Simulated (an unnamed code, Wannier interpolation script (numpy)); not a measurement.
**honeycomb InSb sheet capped with I on both sides: intrinsic spin Hall effect**

Wanted: a Wannier model of honeycomb InSb sheet capped with I on both sides with spin–orbit coupling and its spin Hall conductivity.

Calculated with the unnamed code; PBE, plane waves, spinors with spin–orbit coupling; Wannier interpolation.

## 1. The starting structure

The cell holds 4 atoms: 1 In, 1 Sb and 2 I. Cell: a = 4.993 Å, b = 4.993 Å, c = 19.190 Å, α = 90.0°, β = 90.0°, γ = 120.0°. own sheet built from covalent radii, 13 A of vacuum; start for a relaxation. Vacuum lies along c.

Structure file:

```cif
data_structure
_symmetry_space_group_name_H-M 'P 1'
_symmetry_Int_Tables_number 1
_cell_length_a 4.9926
_cell_length_b 4.9926
_cell_length_c 19.1900
_cell_angle_alpha 90.000
_cell_angle_beta 90.000
_cell_angle_gamma 120.000
_cell_volume 414.24
loop_
_atom_site_label
_atom_site_type_symbol
_atom_site_fract_x
_atom_site_fract_y
_atom_site_fract_z
_atom_site_occupancy
In1 In 0.33333 0.66667 0.51524 1
Sb2 Sb 0.66667 0.33333 0.48398 1
I3 I 0.33333 0.66667 0.66167 1
I4 I 0.66667 0.33333 0.33911 1
```

 

## 2. Coarse relaxation

The built sheet is only a guess, so atoms and in-plane cell are relaxed first, cheaply: no spin–orbit coupling and a coarse mesh. The height of the cell is held.

Input file input.yaml:

```yaml
crystal:
  lattice:
    - [4.99256, 0.0, 0.0]
    - [-2.49628, 4.323683, 0.0]
    - [0.0, 0.0, 19.19]
  atoms:
    - { symbol: In, position: [0.33333333, 0.66666667, 0.51524231] }
    - { symbol: Sb, position: [0.66666667, 0.33333333, 0.48397603] }
    - { symbol: I, position: [0.33333333, 0.66666667, 0.66167275] }
    - { symbol: I, position: [0.66666667, 0.33333333, 0.33910891] }
kpoints:
  mp_grid: { grid: [4, 4, 1] }
scf:
  occupations: { method: fermi_dirac, width: 0.05 }
  max_iter: 100
  lower_state_search: "off"
hamiltonian:
  xc: pbe
  pseudopotentials: { kind: paw, paw: { folder: soft_1 } }
relax:
  adjacent_minimum: "off"
  f_tol: 0.05
  max_steps: 40
  cell: { fix: [c, alpha, beta] }
```

The run is started by

```console
$ dft run input.yaml --threads 4 --pin off --max-ram 10240MiB --backend cpu --events-out ev --progress --plain --runs-dir out
```

Numbers of over 12 decimals in the logs are rounded to 6 here.

Log:

```text
Engine: dft, x86_64-unknown-linux-gnu
Pseudopotentials: kind: paw
Pseudopotential: In, paw, valence charge 13, recommended cutoff 420 eV (normal), soft_1/In.paw
Pseudopotential: Sb, paw, valence charge 15, recommended cutoff 420 eV (normal), soft_1/Sb.paw
Pseudopotential: I, paw, valence charge 17, recommended cutoff 420 eV (normal), soft_1/I.paw
Functional definition: PBE
[...]
cell:  # Å, volume = 402.2828 Å³
    - [4.919975, 0.0, 0]
    - [-2.459988, 4.260824, 0]
    - [0, 0, 19.19]
  atoms:
    - { symbol: In, position: [0.333333, 0.666667, 0.519715] }
    - { symbol: Sb, position: [0.666667, 0.333333, 0.480679] }
    - { symbol: I, position: [0.333333, 0.666667, 0.661909] }
    - { symbol: I, position: [0.666667, 0.333333, 0.337697] }
[key lines of the parts left out:]
SCF converged after 6 iterations
Free energy (F): -27109.380963 eV
Fermi energy:    -1.275729 eV
P = ⅓ Tr σ = -0.0290 GPa (-0.290 kbar)
```

The job ended after 5.1 s (4 threads of Intel Xeon 6975P-C (Granite Rapids), shared host; peak memory 0.77 GiB).

Step by step:

```tsv
step	energy less that of the first step (eV)	largest force component (eV/Å)	pressure (GPa)	volume (Å³)
1	0.0000	0.5691	-0.31	414.24
2	-0.0244	0.1993	-0.27	406.78
3	-0.0345	0.2266	0.07	405.77
4	-0.0395	0.0092	-0.05	404.21
5	-0.0401	0.0081	-0.03	402.28
6*	-0.0397	0.0080	-0.03	402.28
```

Relaxation steps marked * repeat the geometry before them on a plane-wave basis chosen anew for their cell, so energy and pressure can jump there.

The run keeps the 6 symmetry operations that it works with, so distortions that break them were not tested.

```tsv
cell as run	before	after	change
a (Å)	4.993	4.920	-1.5 %
b (Å)	4.993	4.920	-1.5 %
```

The atoms that moved most (Å, along periodic axes as changes of fractional coordinates times the final cell, across vacuum about the mean position):

```tsv
atom	dx	dy	dz	length
In1	0.000	0.000	0.086	0.086
Sb2	0.000	0.000	-0.063	0.063
I4	0.000	0.000	-0.027	0.027
```

## 3. Relaxation

A finer mesh and a tighter force limit carry the relaxation on; a new start also renews the basis for the changed cell.

input.yaml, the sections that differ from step 2:

```yaml
crystal:
  lattice:
    - [4.9199752962, 0.0, 0.0]
    - [-2.4599876481, 4.2608235925, 0.0]
    - [0.0, 0.0, 19.19]
  atoms:
    - { symbol: In, position: [0.3333333333, 0.6666666667, 0.5197146792] }
    - { symbol: Sb, position: [0.6666666667, 0.3333333333, 0.480678801] }
    - { symbol: I, position: [0.3333333333, 0.6666666667, 0.6619092169] }
    - { symbol: I, position: [0.6666666667, 0.3333333333, 0.3376973029] }
kpoints:
  mp_grid: { grid: [6, 6, 1] }
relax:
  adjacent_minimum: "off"
  f_tol: 0.01
  max_steps: 60
  cell: { fix: [c, alpha, beta] }
# scf, hamiltonian: as in step 2
```

Log:

```text
[...]
Crystal: 4 atoms, lattice volume = 402.283 Å³
Basis set: ecut = 420 eV, 7847 PW (Γ), exchange–correlation on 72×72×270 points (8 copies of the dense FFT grid, shifted against one another)
Bands: 38, of which v1, the nominal top of the filled ones, is band 31 counted from 1 (30 counted from 0)
Symmetry: 6 space group operations
[...]
k-points: 7 of 36 (time reversal used)
[...]
--- Relaxed structure (5 steps of the walk, 5 accepted, 1 SCFs on fresh bases) ---
[...]
cell:  # Å, volume = 394.0368 Å³
    - [4.869290, 0, 0]
    - [-2.434645, 4.216929, 0]
    - [0, 0, 19.19]
  atoms:
    - { symbol: In, position: [0.333333, 0.666667, 0.520978] }
    - { symbol: Sb, position: [0.666667, 0.333333, 0.479616] }
    - { symbol: I, position: [0.333333, 0.666667, 0.662665] }
    - { symbol: I, position: [0.666667, 0.333333, 0.336740] }
[key lines of the parts left out:]
SCF converged after 6 iterations
Free energy (F): -27109.429884 eV
Fermi energy:    -1.128094 eV
P = ⅓ Tr σ = -0.0030 GPa (-0.030 kbar)
```

Elapsed: 6.3 s, on 4 threads; peak memory 0.83 GiB.

Relaxation path:

```tsv
step	energy less that of the first step (eV)	largest force component (eV/Å)	pressure (GPa)	volume (Å³)
1	0.0000	0.0764	-0.09	402.28
2	-0.0017	0.0551	-0.12	397.65
3	-0.0040	0.0613	-0.02	396.35
4	-0.0045	0.0153	0.00	394.86
5	-0.0046	0.0041	0.00	394.04
6*	-0.0043	0.0040	0.00	394.04
```

Relaxation steps marked * repeat the geometry before them on a plane-wave basis chosen anew for their cell, so energy and pressure can jump there.

Forces are held to the 6 operations that the run works with; a distortion that breaks them can't arise in this run.

```tsv
cell as run	before	after	change
a (Å)	4.920	4.869	-1.0 %
b (Å)	4.920	4.869	-1.0 %
```

The atoms that moved most (Å, along periodic axes as changes of fractional coordinates times the final cell, across vacuum about the mean position):

```tsv
atom	dx	dy	dz	length
In1	0.000	0.000	0.024	0.024
Sb2	0.000	0.000	-0.020	0.020
I4	0.000	0.000	-0.018	0.018
I3	0.000	0.000	0.015	0.015
```

The relaxed structure:

```xyz
4
Lattice="4.8693 0.0000 0.0000 -2.4346 4.2169 0.0000 0.0000 0.0000 19.1900" Properties=species:S:1:pos:R:3
In    0.0000    2.8113    9.9976
Sb    2.4346    1.4056    9.2038
I     0.0000    2.8113   12.7165
I     2.4346    1.4056    6.4620
```

## 4. Self-consistent run

A spin Hall current needs spin–orbit coupling here, so the states are spinors from the start. The run fixes the density and the energy scale for the windows of the Wannier step. A path through the zone is solved too, as a test for the model.

Input file input.yaml:

```yaml
crystal:
  lattice:
    - [4.869289667, 0.0, 0.0]
    - [-2.4346448335, 4.21692855, 0.0]
    - [0.0, 0.0, 19.19]
  atoms:
    - { symbol: In, position: [0.3333333333, 0.6666666667, 0.5209783537] }
    - { symbol: Sb, position: [0.6666666667, 0.3333333333, 0.4796161545] }
    - { symbol: I, position: [0.3333333333, 0.6666666667, 0.6626650071] }
    - { symbol: I, position: [0.6666666667, 0.3333333333, 0.3367404847] }
kpoints:
  mp_grid: { grid: [5, 5, 1] }
  band_path:
    path:
      - [0.0, 0.0, 0.0]
      - [0.5, 0.0, 0.0]
      - [0.3333333333, 0.3333333333, 0.0]
      - [0.0, 0.0, 0.0]
    npoints: 15
scf:
  occupations: { method: fermi_dirac, width: 0.05 }
  n_extra_bands: 12
  max_iter: 120
  lower_state_search: "off"
hamiltonian:
  xc: pbe
  pseudopotentials: { kind: paw_fr, paw: { folder: soft_1 } }
magnetization:
  noncollinear: true
  spin_orbit: true
output:
  write_bands: true
  eigenvalues: true
checkpoint:
  write: ck
```

Log:

```text
[...]
non-collinear run that drives no moment, with spin-orbit: no starting moment large enough to seed its density (crystal.atoms[].spin), no starting occupations that ask for one, no magnetisation constraint and no magnetic field, so the semilocal B_xc is pinned to zero
Crystal: 4 atoms, lattice volume = 394.037 Å³
Basis set: ecut = 420 eV, 7679 PW (Γ)
Bands: 74, of which v1, the nominal top of the filled ones, is band 62 counted from 1 (61 counted from 0)
Symmetry: 6 space group operations + 6 with time reversal
[...]
k-points: 5 of 25 (time reversal used)
Projection manifold: j_resolved (fully-relativistic pseudo-atomic orbitals)
[...]
SCF iter   1: F=—  HF=-27120.152846 eV  |F-HF|=—  |Δ(HF+E_count)|=         —  Δρ=1.20e-2  dr2=1.24e0  dr2_m=0.00e0 (ungated)  ethr=2.02e-3  |M|=0.00e0 ∫|m|=0.00e0 μB  |m|>n=0.0e0 m-floor=0.0e0 τ_xc=0.0e0  β_m=1.00  ⟨swp⟩=1.8  Hψ=2554  notcnv=0
[...]
spin=Noncollinear: LDOS preconditioning applied to the charge; magnetization (m_x, m_y, m_z) channels mix plain (no charge-response kernel on spin).
SCF iter   2: F=—  HF=-27120.242911 eV  |F-HF|=—  |Δ(HF+E_count)|=   9.01e-2  Δρ=9.36e-3  dr2=2.30e0  dr2_m=0.00e0 (ungated)  ethr=2.00e-3  |M|=0.00e0 ∫|m|=0.00e0 μB  |m|>n=0.0e0 m-floor=0.0e0 τ_xc=0.0e0  β_m=0.78  ⟨swp⟩=4.2  Hψ=1065  notcnv=0  defer=32
[...]
SCF iter   9: F=-27119.878617 eV  HF=-27119.878617 eV  |F-HF|=3.91e-9  |Δ(HF+E_count)|=   2.40e-7  Δρ=1.81e-6  dr2=2.15e-8  dr2_m=0.00e0 (ungated)  ethr=1.61e-10  |M|=0.00e0 ∫|m|=0.00e0 μB  |m|>n=0.0e0 m-floor=0.0e0 τ_xc=0.0e0  ⟨swp⟩=15.0  Hψ=1625  notcnv=0
SCF 1 converged in 9 iterations: F = -27119.878617 eV  dr2 = 2.15e-8
[...]
NSCF: frozen V_eff on 46 k-points
SCF converged after 9 iterations
Magnetization: |M| = 0.0000 μB,  M = (+0.0000, +0.0000, +0.0000) μB
Absolute magnetization: 0.0000 μB (∫|m|)
  site 0: m = (+0.0000, +0.0000, +0.0000) μB, |m| = 0.0000 μB  (R = 1.12 Å)
  site 1: m = (+0.0000, +0.0000, +0.0000) μB, |m| = 0.0000 μB  (R = 1.13 Å)
  site 2: m = (+0.0000, +0.0000, +0.0000) μB, |m| = 0.0000 μB  (R = 1.12 Å)
  site 3: m = (+0.0000, +0.0000, +0.0000) μB, |m| = 0.0000 μB  (R = 1.13 Å)
Free energy (F): -27119.878617 eV
[...]
Internal energy: -27119.875997 eV  (E = F + TS)
E sigma→0 (E₀):  -27119.877307 eV
Entropy (-TS):   -0.002619 eV (-0.655 meV/atom)
Fermi energy:    -0.967932 eV
[...]
--- Band table (eV; the first three rows and the last of 5) ---
  k-point 0: bands = [... 58 lower, -1.3997, -1.3997, -1.1160, -1.1160, -0.8445, -0.8445, 0.5084, 0.5084, ... 8 higher]
  k-point 1: bands = [... 58 lower, -1.7453, -1.7318, -1.2522, -1.2234, 0.1797, 0.2248, 0.6830, 0.7581, ... 8 higher]
  k-point 2: bands = [... 58 lower, -2.0095, -2.0083, -1.4512, -1.4416, 0.2566, 0.2615, 0.9383, 0.9441, ... 8 higher]
  k-point 4: bands = [... 58 lower, -2.2393, -2.0834, -1.8016, -1.7351, 0.7779, 0.8876, 1.4616, 1.6693, ... 8 higher]
```

The job ended after 28 s (4 threads; peak memory 2.4 GiB).

In the SCF lines HF is the Harris–Foulkes energy and dr2 the Hartree energy of the density residual, in eV; the loop may stop once dr2 is under the threshold and the program's other checks hold. Hψ counts applications of the Hamiltonian.

This step gave:

* Fermi energy: -0.9679 eV
* gap, the smaller of mesh and path: 0.22 eV

The run, held to time reversal, converged; its Fermi energy lies at -0.97 eV on this program's zero.

## 5. Topological invariants

The run restarts from the converged density, follows the filled states over planes of the zone, and reads parities where the symmetry of the state allows it.

input.yaml: that of step 4 with these lines changed.

```diff
@@ -12,9 +12,2 @@
   mp_grid: { grid: [5, 5, 1] }
-  band_path:
-    path:
-      - [0.0, 0.0, 0.0]
-      - [0.5, 0.0, 0.0]
-      - [0.3333333333, 0.3333333333, 0.0]
-      - [0.0, 0.0, 0.0]
-    npoints: 15
 scf:
@@ -30,6 +23,5 @@
   spin_orbit: true
+checkpoint:
+  read: ck
 output:
-  write_bands: true
-  eigenvalues: true
-checkpoint:
-  write: ck
+  topological_invariants: true
```

Log:

```text
[...]
Crystal: 4 atoms, lattice volume = 394.037 Å³
Basis set: ecut = 420 eV, 7679 PW (Γ)
Bands: 74, of which v1, the nominal top of the filled ones, is band 62 counted from 1 (61 counted from 0)
Symmetry: 6 space group operations + 6 with time reversal
[...]
k-points: 5 of 25 (time reversal used)
[...]
--- Topological invariants of the lowest 62 bands, as many as the electrons (of this functional, at the state reached) ---
  two sampled axes: the sheet's index is ν = 1
  bands 62 and 63 are separated throughout the plane, as estimated from the states at the SCF's k-points
  smallest direct gap kept (no minimum is searched for): 0.2684 eV, known to 1.1e-3 eV, at k = (0.0125, 0.0125, 0.0000) in reciprocal vectors
  plane       ν
  k3 = 0      1
[key lines of the parts left out:]
Converged-ψ floor refinement (derivative, response, wavefunction or occupation consumer): ⟨swp⟩=7.6  Hψ=2686  notcnv=0
SCF converged after 3 iterations
Magnetization: |M| = 0.0000 μB,  M = (+0.0000, +0.0000, +0.0000) μB
Free energy (F): -27119.878617 eV
Fermi energy:    -0.967883 eV
```

Wall time 21 s (4 threads); peak memory 2.1 GiB; 75 s of CPU time.

Planes of the zone:

```tsv
normal	place	result
b3	centre	ν = 1
```

The Z₂ index is 1: the filled bands are those of a quantum spin Hall system, with protected edge states across the direct gap.

## 6. Wannier functions

Hall sums need up to millions of k-points, far too many to solve directly. Wannier functions carry the Hamiltonian from a coarse mesh to any point. States in the frozen window are kept exactly on the mesh, and the wide outer window gives the s and p orbitals states to project on.

Trial orbitals: In 5s, In 5p, Sb 5s, Sb 5p, I 5s and I 5p (32 spinor functions). The windows are counted from the Fermi energy of the run before: outer to 10.7 eV above it, frozen to 3.1 eV.

input.yaml: that of step 5 with these lines changed.

```diff
@@ -26,2 +26,12 @@
 output:
-  topological_invariants: true
+  wannier:
+    kmesh: [3, 3, 1]
+    projections:
+      - { species: In, l: s, shell: 5 }
+      - { species: In, l: p, shell: 5 }
+      - { species: Sb, l: s, shell: 5 }
+      - { species: Sb, l: p, shell: 5 }
+      - { species: I, l: s, shell: 5 }
+      - { species: I, l: p, shell: 5 }
+    seedname: w
+    disentanglement: { window: [-13.62, 9.7], frozen_window: [-13.62, 2.16] }
```

Log:

```text
[...]
Crystal: 4 atoms, lattice volume = 394.037 Å³
Basis set: ecut = 420 eV, 7679 PW (Γ)
Bands: 74, of which v1, the nominal top of the filled ones, is band 62 counted from 1 (61 counted from 0)
Symmetry: 6 space group operations + 6 with time reversal
[...]
k-points: 5 of 25 (time reversal used)
Projection manifold: j_resolved (fully-relativistic pseudo-atomic orbitals)
[...]
SCF iter   3: F=-27119.878617 eV  HF=-27119.878617 eV  |F-HF|=2.68e-9  |Δ(HF+E_count)|=   2.37e-8  Δρ=1.10e-6  dr2=3.37e-9  dr2_m=0.00e0 (ungated)  ethr=4.76e-11  |M|=0.00e0 ∫|m|=0.00e0 μB  |m|>n=0.0e0 m-floor=0.0e0 τ_xc=0.0e0  ⟨swp⟩=1.8  Hψ=1075  notcnv=0
SCF 1 converged in 3 iterations: F = -27119.878617 eV  dr2 = 3.37e-9
[...]
WARN: eigensolver did not converge (k=0): 4 band(s) unlocked after 20 sweeps at ethr=2.23e-12 eV (storage-precision floor; scheduled 1.00e-12 eV) (lowest unlocked band 70, counted from 0; max residual 9.70e-5 eV among the unlocked bands, 9.70e-5 eV over every band; other slots of this pass that fall short are told together in one closing line; warning suppressed until the next SCF loop or pass starts)
WARN: eigensolver did not converge in 5 slots of this pass, the one above among them; of largest residual over every band (k=2): 6 band(s) unlocked (lowest unlocked band 68, counted from 0; max residual 3.51e-3 eV among the unlocked bands, 3.51e-3 eV over every band); of lowest unlocked band (k=1): band 68
the Wannier pass solved 5 of the 9 points of its mesh, and has the states at the others by symmetry: states obtained by the crystal's operations at points that were solved too leave a residual of 3.39e-13 eV (read by the count's bands and the next), within 6.67e-6 eV
[...]
SCF converged after 3 iterations
Magnetization: |M| = 0.0000 μB,  M = (+0.0000, +0.0000, +0.0000) μB
Absolute magnetization: 0.0000 μB (∫|m|)
  site 0: m = (+0.0000, +0.0000, +0.0000) μB, |m| = 0.0000 μB  (R = 1.12 Å)
  site 1: m = (+0.0000, +0.0000, +0.0000) μB, |m| = 0.0000 μB  (R = 1.13 Å)
  site 2: m = (+0.0000, +0.0000, +0.0000) μB, |m| = 0.0000 μB  (R = 1.12 Å)
  site 3: m = (+0.0000, +0.0000, +0.0000) μB, |m| = 0.0000 μB  (R = 1.13 Å)
Free energy (F): -27119.878617 eV
[...]
Internal energy: -27119.875997 eV  (E = F + TS)
E sigma→0 (E₀):  -27119.877307 eV
Entropy (-TS):   -0.002619 eV (-0.655 meV/atom)
Fermi energy:    -0.967883 eV
[...]
--- Band table (eV; the first three rows and the last of 5) ---
  k-point 0: bands = [... 58 lower, -1.3997, -1.3997, -1.1159, -1.1159, -0.8444, -0.8444, 0.5084, 0.5084, ... 8 higher]
  k-point 1: bands = [... 58 lower, -1.7453, -1.7318, -1.2522, -1.2233, 0.1798, 0.2249, 0.6830, 0.7582, ... 8 higher]
  k-point 2: bands = [... 58 lower, -2.0095, -2.0082, -1.4512, -1.4416, 0.2567, 0.2616, 0.9383, 0.9441, ... 8 higher]
  k-point 4: bands = [... 58 lower, -2.2392, -2.0834, -1.8016, -1.7350, 0.7780, 0.8876, 1.4617, 1.6694, ... 8 higher]
```

The job ended after 29 s (4 threads; peak memory 2.4 GiB; 1.8 min of CPU time).

The run warns that some states missed the solver's threshold; the test on the path below shows whether that reached the model.

The run wrote the overlaps, projections and energies for the next step.

(Part 1 of 2 ends here.)

[Logs and program files are shortened in this print: banners, set-up blocks, solver, clock and traceback lines can be left out without a mark of their own.]

[Logs are printed without paths, hosts, clocks, repeated set-up lines and the standing remarks that a program may print on its own settings, such as how far it seeks lower states.]

[Hosts, paths, dates, database ids (printed as entryN), source tags and the programs' standing remarks are cut or masked in the printed files.]

[Where a cell is said to come from a database of computed structures, the database is the Materials Project.]

[Lattice constants of own cells that a recipe calls measured were typed without a cited source.]
